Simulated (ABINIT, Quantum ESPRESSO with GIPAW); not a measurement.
# Si11B4O28: 17O MQMAS, from peak positions to sites

The model is an amorphous boron-doped silica of 43 atoms, Si11B4O28, relaxed by DFT; shifts by GIPAW (PBE, against liquid water), field gradients by PAW. The triple-quantum MAS spectrum is simulated at 11.7 T (67.6 MHz, spin 5/2), sheared, with both axes in ppm so that δ_F1 = δ_iso − (10/17) δ_QIS and the centre of gravity δ_F2 = δ_iso + δ_QIS.

```tsv
ridge	atoms	δ_F1 (ppm)	δ_F2 (ppm)
1	1	125.19	76.30
2	1	107.16	44.51
3	1	100.79	18.20
4	1	100.08	39.28
5	1	98.80	35.36
6	1	97.38	34.95
7	1	97.14	17.22
8	1	97.02	34.54
9	1	88.28	15.65
10	1	87.19	7.18
11	1	85.81	10.33
12	1	84.33	8.82
13	1	71.87	17.38
14	1	70.17	-2.64
15	1	68.70	8.35
16	1	68.41	11.36
17	1	67.56	8.10
18	1	67.40	-3.73
19	1	67.39	0.53
20	1	67.05	-2.39
21	1	66.91	-2.02
22	1	65.28	-7.37
23	1	64.46	8.97
24	1	63.33	8.19
25	1	61.28	-3.82
26	1	58.85	-7.16
27	1	54.65	-21.46
28	1	53.57	-20.81
```

**Question.** Find δ_iso and P_Q for each ridge.

δ_iso = (17 δ_F1 + 10 δ_F2) / 27 and δ_QIS = (17/27)(δ_F2 − δ_F1) = −6000 (P_Q/ν0)² ppm, with P_Q = |C_Q| (1 + η²/3)^½.

```tsv
ridge	δ_iso (ppm)	P_Q (MHz)	surroundings in the model	mean bond (Å)	bridge angle (°)
1	107.1	4.84	bridging B-O-B	1.384	115
2	84.0	5.48	bridging B-O-Si	1.512	130
3	70.2	6.29	bridging B-O-Si	1.521	155
4	77.6	5.40	bridging B-O-Si	1.510	136
5	75.3	5.51	bridging B-O-Si	1.500	132
6	74.3	5.47	bridging B-O-Si	1.499	134
7	67.5	6.19	bridging B-O-Si	1.486	159
8	73.9	5.47	bridging B-O-Si	1.503	126
9	61.4	5.90	bridging Si-O-Si	1.642	147
10	57.6	6.19	bridging B-O-Si	1.483	159
11	57.9	6.01	bridging B-O-Si	1.507	127
12	56.4	6.01	bridging B-O-Si	1.501	145
13	51.7	5.11	bridging Si-O-Si	1.646	122
14	43.2	5.91	bridging Si-O-Si	1.633	173
15	46.3	5.38	bridging Si-O-Si	1.647	126
16	47.3	5.23	bridging Si-O-Si	1.633	139
17	45.5	5.34	bridging Si-O-Si	1.626	149
18	41.1	5.84	bridging Si-O-Si	1.621	151
19	42.6	5.66	bridging Si-O-Si	1.627	156
20	41.3	5.77	bridging Si-O-Si	1.648	135
21	41.4	5.75	bridging Si-O-Si	1.643	149
22	38.4	5.90	bridging Si-O-Si	1.627	166
23	43.9	5.16	bridging Si-O-Si	1.627	138
24	42.9	5.14	bridging Si-O-Si	1.631	133
25	37.2	5.58	bridging Si-O-Si	1.642	135
26	34.4	5.62	bridging Si-O-Si	1.620	150
27	26.5	6.04	bridging Si-O-Si	1.615	178
28	26.0	5.97	bridging Si-O-Si	1.626	161
```

The last columns come from the model and can't be read from the spectrum alone. By surroundings the 17O shifts are bridging B-O-B: 107.1; bridging B-O-Si: 56.4 to 84.0; bridging Si-O-Si: 26.0 to 61.4 ppm. The shares of structural units belong to this one small cell, cooled at 100 K/ps, and are not those of a real glass. In tests on quartz and corundum these datasets gave field gradients at O and Al 7 to 9 % below those of a second PAW code. The response used a single k-point, (¼, ¼, ¼). In tests on three oxide cells of about 25 atoms that left errors of 1 to 3.5 ppm on Si and Al, under 1 ppm on B, Li and H and 5 to 12 ppm on O (r.m.s., against a shifted 2×2×2 mesh); other nuclei were not tested. Spans missed by up to 10 ppm on Si and Al and by tens of ppm on O, so none are given for anions. The reference line of 17O has a scatter of 5.2 ppm.

Wall times in the study that this comes from, which may hold more runs than are used here (PBE, Si11B4O28, 43 atoms), all on 4 MPI ranks of Arm Neoverse V2, shared host:

| program | run | k-mesh | cutoff | wall time |
| --- | --- | --- | --- | --- |
| Quantum ESPRESSO's pw.x | SCF | 1×1×1 | 50 Ry | 2.9 min |
| Quantum ESPRESSO's gipaw.x | NMR shieldings | 1×1×1 | 50 Ry | 18 min |

Each time is that of one step. Some steps read the files of earlier runs, which need not all be listed here.

[Logs are printed without paths, hosts, clocks, repeated set-up lines and the standing remarks that a program may print on its own settings, such as how far it seeks lower states.]

[Hosts, paths, dates, database ids (printed as entryN), source tags and the programs' standing remarks are cut or masked in the printed files.]

[Where a shifted k mesh is named, it is that of the shielding runs; field gradients and relaxations by the unnamed code can have run on the unshifted mesh.]

[This study's Quantum ESPRESSO runs used a patched development version (8.0dev).]
